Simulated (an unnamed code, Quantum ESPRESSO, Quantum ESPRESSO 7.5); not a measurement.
**Complex bands of AlP, zinc blende type, lattice constant set to 5.234 Å**

How good a tunnel barrier is AlP, zinc blende type, lattice constant set to 5.234 Å?

Method: plane-wave DFT, PBE, SG15 norm-conserving pseudopotentials (cross-check by the unnamed code with PAW datasets), in Quantum ESPRESSO 7.5.

The structure was built from a prototype and need not be the compound's stable phase.

## Step 1: Set-up

Symmetry: F-43m, No. 216, cubic system. Conventional cell: a = 5.234 Å, b = 5.234 Å, c = 5.234 Å, α = 90.00°, β = 90.00°, γ = 90.00°. Nearest to Al lie 4 P at 2.27 Å. Nearest to P lie 4 Al at 2.27 Å. Farther neighbours are not listed.

## Step 2: SCF with pw.x

pwcond needs a cell whose third axis lies along the current and stands perpendicular to the other two.

File scf.in:

```
&control
  prefix = 'scf'
  outdir = './out'
  pseudo_dir = './pseudo'
  calculation = 'scf'
  tprnfor = .true.
/
&system
  ibrav = 0
  nat = 4
  ntyp = 2
  ecutwfc = 60
  ecutrho = 240
  occupations = 'fixed'
  nbnd = 20
/
&electrons
  conv_thr = 1e-09
  mixing_beta = 0.6
  electron_maxstep = 120
/
ATOMIC_SPECIES
  Al  26.9815  Al_ONCV_PBE-1.2.upf
  P   30.9738  P_ONCV_PBE-1.2.upf
CELL_PARAMETERS angstrom
  3.70099689273039 0.00000000000000 0.00000000000000
  0.00000000000000 3.70099689273039 0.00000000000000
  0.00000000000000 0.00000000000000 5.23400000000000
ATOMIC_POSITIONS crystal
  Al  0.000000000000 0.000000000000 0.000000000000
  P   0.500000000000 0.000000000000 0.250000000000
  Al  0.500000000000 0.500000000000 0.500000000000
  P   0.000000000000 0.500000000000 0.750000000000
K_POINTS automatic
  6 6 6 0 0 0
```

Run with:

```sh
$ OMP_NUM_THREADS=1 mpirun -n 2 pw.x -nk 2 -in scf.in > scf.out
```

The log of the run:

```text
Program PWSCF v.7.5 starts
[citation notice left out]

     Parallel version (MPI & OpenMP), running on       2 processor cores
     Number of MPI processes:                 2
     Threads/MPI process:                     1

     MPI processes distributed on     1 nodes
[...]
Current dimensions of program PWSCF are:
     Max number of different atomic species (ntypx) = 10
     Max number of k-points (npk) =  40000
     Max angular momentum in pseudopotentials (lmaxx) =  4
     Found identity + ( -0.5000 -0.5000 -0.5000) symmetry
     This is a supercell, fractional translations are disabled
     Message from routine setup:
     using ibrav=0 with symmetry is DISCOURAGED, use correct ibrav instead

     K-points division:     npool     =       2
     Subspace diagonalization in iterative solution of the eigenvalue problem:
     a serial algorithm will be used

     G-vector sticks info
     --------------------
     sticks:   dense  smooth     PW     G-vecs:    dense   smooth      PW
     Sum         941     941    277                30373    30373    4911

     Using Slab Decomposition

     bravais-lattice index     =            0
     lattice parameter (alat)  =       6.9939  a.u.
     unit-cell volume          =     483.8021 (a.u.)^3
     number of atoms/cell      =            4
     number of atomic types    =            2
     number of electrons       =        32.00
     number of Kohn-Sham states=           20
     kinetic-energy cutoff     =      60.0000  Ry
     charge density cutoff     =     240.0000  Ry
     scf convergence threshold =      1.0E-09
     mixing beta               =       0.6000
     number of iterations used =            8  plain     mixing
     Exchange-correlation= PBE
                           (   1   4   3   4   0   0   0)

     celldm(1)=   6.993871  celldm(2)=   0.000000  celldm(3)=   0.000000
     celldm(4)=   0.000000  celldm(5)=   0.000000  celldm(6)=   0.000000

     crystal axes: (cart. coord. in units of alat)
               a(1) = (   1.000000   0.000000   0.000000 )
               a(2) = (   0.000000   1.000000   0.000000 )
               a(3) = (   0.000000   0.000000   1.414214 )

     reciprocal axes: (cart. coord. in units 2 pi/alat)
               b(1) = (  1.000000  0.000000  0.000000 )
               b(2) = (  0.000000  1.000000  0.000000 )
               b(3) = (  0.000000  0.000000  0.707107 )

     PseudoPot. # 1 for Al read from file:
     ./pseudo/Al_ONCV_PBE-1.2.upf
     Pseudo is Norm-conserving, Zval = 11.0
     Generated using ONCVPSP code by D. R. Hamann
     Using radial grid of  602 points,  4 beta functions with:
                l(1) =   0
                l(2) =   0
                l(3) =   1
                l(4) =   1

     PseudoPot. # 2 for P  read from file:
     ./pseudo/P_ONCV_PBE-1.2.upf
     Pseudo is Norm-conserving, Zval =  5.0
     Generated using ONCVPSP code by D. R. Hamann
     Using radial grid of  602 points,  4 beta functions with:
                l(1) =   0
                l(2) =   0
                l(3) =   1
                l(4) =   1

     atomic species   valence    mass     pseudopotential
     Al               11.00    26.98150     Al( 1.00)
     P                 5.00    30.97380     P ( 1.00)

      8 Sym. Ops. (no inversion) found

   Cartesian axes

     site n.     atom                  positions (alat units)
         1        Al     tau(   1) = (   0.0000000   0.0000000   0.0000000  )
         2        P      tau(   2) = (   0.5000000   0.0000000   0.3535534  )
         3        Al     tau(   3) = (   0.5000000   0.5000000   0.7071068  )
         4        P      tau(   4) = (   0.0000000   0.5000000   1.0606602  )

     number of k points=    40
                       cart. coord. in units 2pi/alat
        k(    1) = (   0.0000000   0.0000000   0.0000000), wk =   0.0092593
        k(    2) = (   0.0000000   0.0000000   0.1178511), wk =   0.0185185
        k(    3) = (   0.0000000   0.0000000   0.2357023), wk =   0.0185185
        k(    4) = (   0.0000000   0.0000000  -0.3535534), wk =   0.0092593
        k(    5) = (   0.0000000   0.1666667   0.0000000), wk =   0.0370370
        k(    6) = (   0.0000000   0.1666667   0.1178511), wk =   0.0740741
        k(    7) = (   0.0000000   0.1666667   0.2357023), wk =   0.0740741
        k(    8) = (   0.0000000   0.1666667  -0.3535534), wk =   0.0370370
        k(    9) = (   0.0000000   0.3333333   0.0000000), wk =   0.0370370
        k(   10) = (   0.0000000   0.3333333   0.1178511), wk =   0.0740741
[...]
k(   40) = (  -0.5000000  -0.5000000  -0.3535534), wk =   0.0092593

     Dense  grid:    30373 G-vectors     FFT dimensions: (  36,  36,  50)

     Estimated max dynamical RAM per process >      49.62 MB

     Estimated total dynamical RAM >      91.83 MB

     Initial potential from superposition of free atoms

     starting charge      31.7921, renormalised to      32.0000
     Starting wfcs are random

     total cpu time spent up to now is        4.8 secs

     per-process dynamical memory:    43.3 Mb

     Self-consistent Calculation

     iteration #  1     ecut=    60.00 Ry     beta= 0.60
     Davidson diagonalization with overlap
     ethr =  1.00E-02,  avg # of iterations =  8.3

     Threshold (ethr) on eigenvalues was too large:
     Diagonalizing with lowered threshold

     Davidson diagonalization with overlap
     ethr =  7.41E-04,  avg # of iterations =  2.0

     total cpu time spent up to now is       17.5 secs

     total energy              =    -303.30476821 Ry
     estimated scf accuracy    <       0.22650478 Ry

     iteration #  2     ecut=    60.00 Ry     beta= 0.60
[...]
total energy              =    -303.35026229 Ry
     estimated scf accuracy    <       0.01387615 Ry

     iteration #  3     ecut=    60.00 Ry     beta= 0.60
[...]
total energy              =    -303.35117933 Ry
     estimated scf accuracy    <       0.00180738 Ry

     iteration #  4     ecut=    60.00 Ry     beta= 0.60
[...]
total energy              =    -303.35127614 Ry
     estimated scf accuracy    <       0.00009082 Ry

     iteration #  5     ecut=    60.00 Ry     beta= 0.60
[...]
total energy              =    -303.35130114 Ry
     estimated scf accuracy    <       0.00000869 Ry

     iteration #  6     ecut=    60.00 Ry     beta= 0.60
[...]
total energy              =    -303.35129989 Ry
     estimated scf accuracy    <       0.00000358 Ry

     iteration #  7     ecut=    60.00 Ry     beta= 0.60
[...]
total energy              =    -303.35130055 Ry
     estimated scf accuracy    <       0.00000001 Ry

     iteration #  8     ecut=    60.00 Ry     beta= 0.60
[...]
total energy              =    -303.35130057 Ry
     estimated scf accuracy    <          3.5E-09 Ry

     iteration #  9     ecut=    60.00 Ry     beta= 0.60
[...]
total energy              =    -303.35130057 Ry
     estimated scf accuracy    <          2.2E-09 Ry

     iteration # 10     ecut=    60.00 Ry     beta= 0.60
[...]
End of self-consistent calculation

          k = 0.0000 0.0000 0.0000 (  3785 PWs)   bands (ev):

   -94.4567 -94.4544 -56.0152 -56.0144 -56.0138 -56.0138 -56.0135 -56.0135
    -4.5755  -1.7653   1.9442   5.3349   5.3349   7.7196   7.7197   7.7197
     9.0208  10.1348  12.1034  12.4485

          k = 0.0000 0.0000 0.1179 (  3781 PWs)   bands (ev):

   -94.4557 -94.4552 -56.0151 -56.0145 -56.0138 -56.0138 -56.0135 -56.0135
    -4.4572  -2.1217   2.4190   5.4409   5.4409   7.1720   7.4485   7.4485
     9.2325  10.3063  12.1246  12.6801

          k = 0.0000 0.0000 0.2357 (  3808 PWs)   bands (ev):

   -94.4563 -94.4557 -56.0150 -56.0146 -56.0137 -56.0137 -56.0136 -56.0136
    -4.1084  -2.8415   3.4836   5.7523   5.7523   6.0265   6.8580   6.8580
     9.8118  10.8608  11.4052  13.0478

          k = 0.0000 0.0000-0.3536 (  3848 PWs)   bands (ev):

   -94.4568 -94.4568 -56.0148 -56.0148 -56.0136 -56.0136 -56.0136 -56.0136
    -3.5516  -3.5516   4.7432   4.7432   6.2446   6.2446   6.2446   6.2446
    10.5872  10.5872  11.8780  11.8780

          k = 0.0000 0.1667 0.0000 (  3779 PWs)   bands (ev):

   -94.4557 -94.4552 -56.0151 -56.0145 -56.0139 -56.0138 -56.0136 -56.0135
    -4.3406  -1.7497   2.1266   4.2951   5.5257   6.4206   7.1574   7.6685
     9.6445  11.5663  12.4605  12.5184

          k = 0.0000 0.1667 0.1179 (  3787 PWs)   bands (ev):

   -94.4560 -94.4552 -56.0151 -56.0145 -56.0138 -56.0137 -56.0136 -56.0135
    -4.2261  -2.0505   2.4251   4.5496   5.6267   5.7309   7.4464   7.4465
     9.8413  11.7096  11.8816  12.9302

[...]
highest occupied, lowest unoccupied level (ev):     7.7197    9.0208

!    total energy              =    -303.35130057 Ry
     estimated scf accuracy    <          6.2E-11 Ry

     The total energy is the sum of the following terms:
     one-electron contribution =    -199.75372998 Ry
     hartree contribution      =      87.99907480 Ry
     xc contribution           =     -38.40362015 Ry
     ewald contribution        =    -153.19302524 Ry

     convergence has been achieved in  10 iterations

     Forces acting on atoms (cartesian axes, Ry/au):

     atom    1 type  1   force =     0.00000000    0.00000000    0.00000000
     atom    2 type  2   force =     0.00000000    0.00000000    0.00000066
     atom    3 type  1   force =     0.00000000    0.00000000    0.00000000
     atom    4 type  2   force =     0.00000000    0.00000000   -0.00000066

     Total force =     0.000001     Total SCF correction =     0.000003
     SCF correction compared to forces is large: reduce conv_thr to get better values

[...]
=------------------------------------------------------------------------------=
   JOB DONE.
=------------------------------------------------------------------------------=
```

The job ended after 55 s (2 MPI ranks of Arm Neoverse N1, shared host; peak memory 0.18 GiB).

Numbers from this step:

- free energy: -4127.3047 eV
- valence top, on the run's zero: 7.720 eV
- conduction bottom, on the run's zero: 9.021 eV
- gap by band count: 1.301 eV

The run needed 10 iterations to bring the estimated error under 1e-09 Ry.

[end of part 1 of 3]

[Logs are printed without paths, hosts, clocks, repeated set-up lines and the standing remarks that a program may print on its own settings, such as how far it seeks lower states.]

[Hosts, paths, dates, database ids (printed as entryN), source tags and the programs' standing remarks are cut or masked in the printed files.]

[Maps of the electrostatic potential energy from the unnamed code leave out the sawtooth potential of an applied field or a dipole correction, so their vacuum need not be flat; planar profiles and work functions include it.]
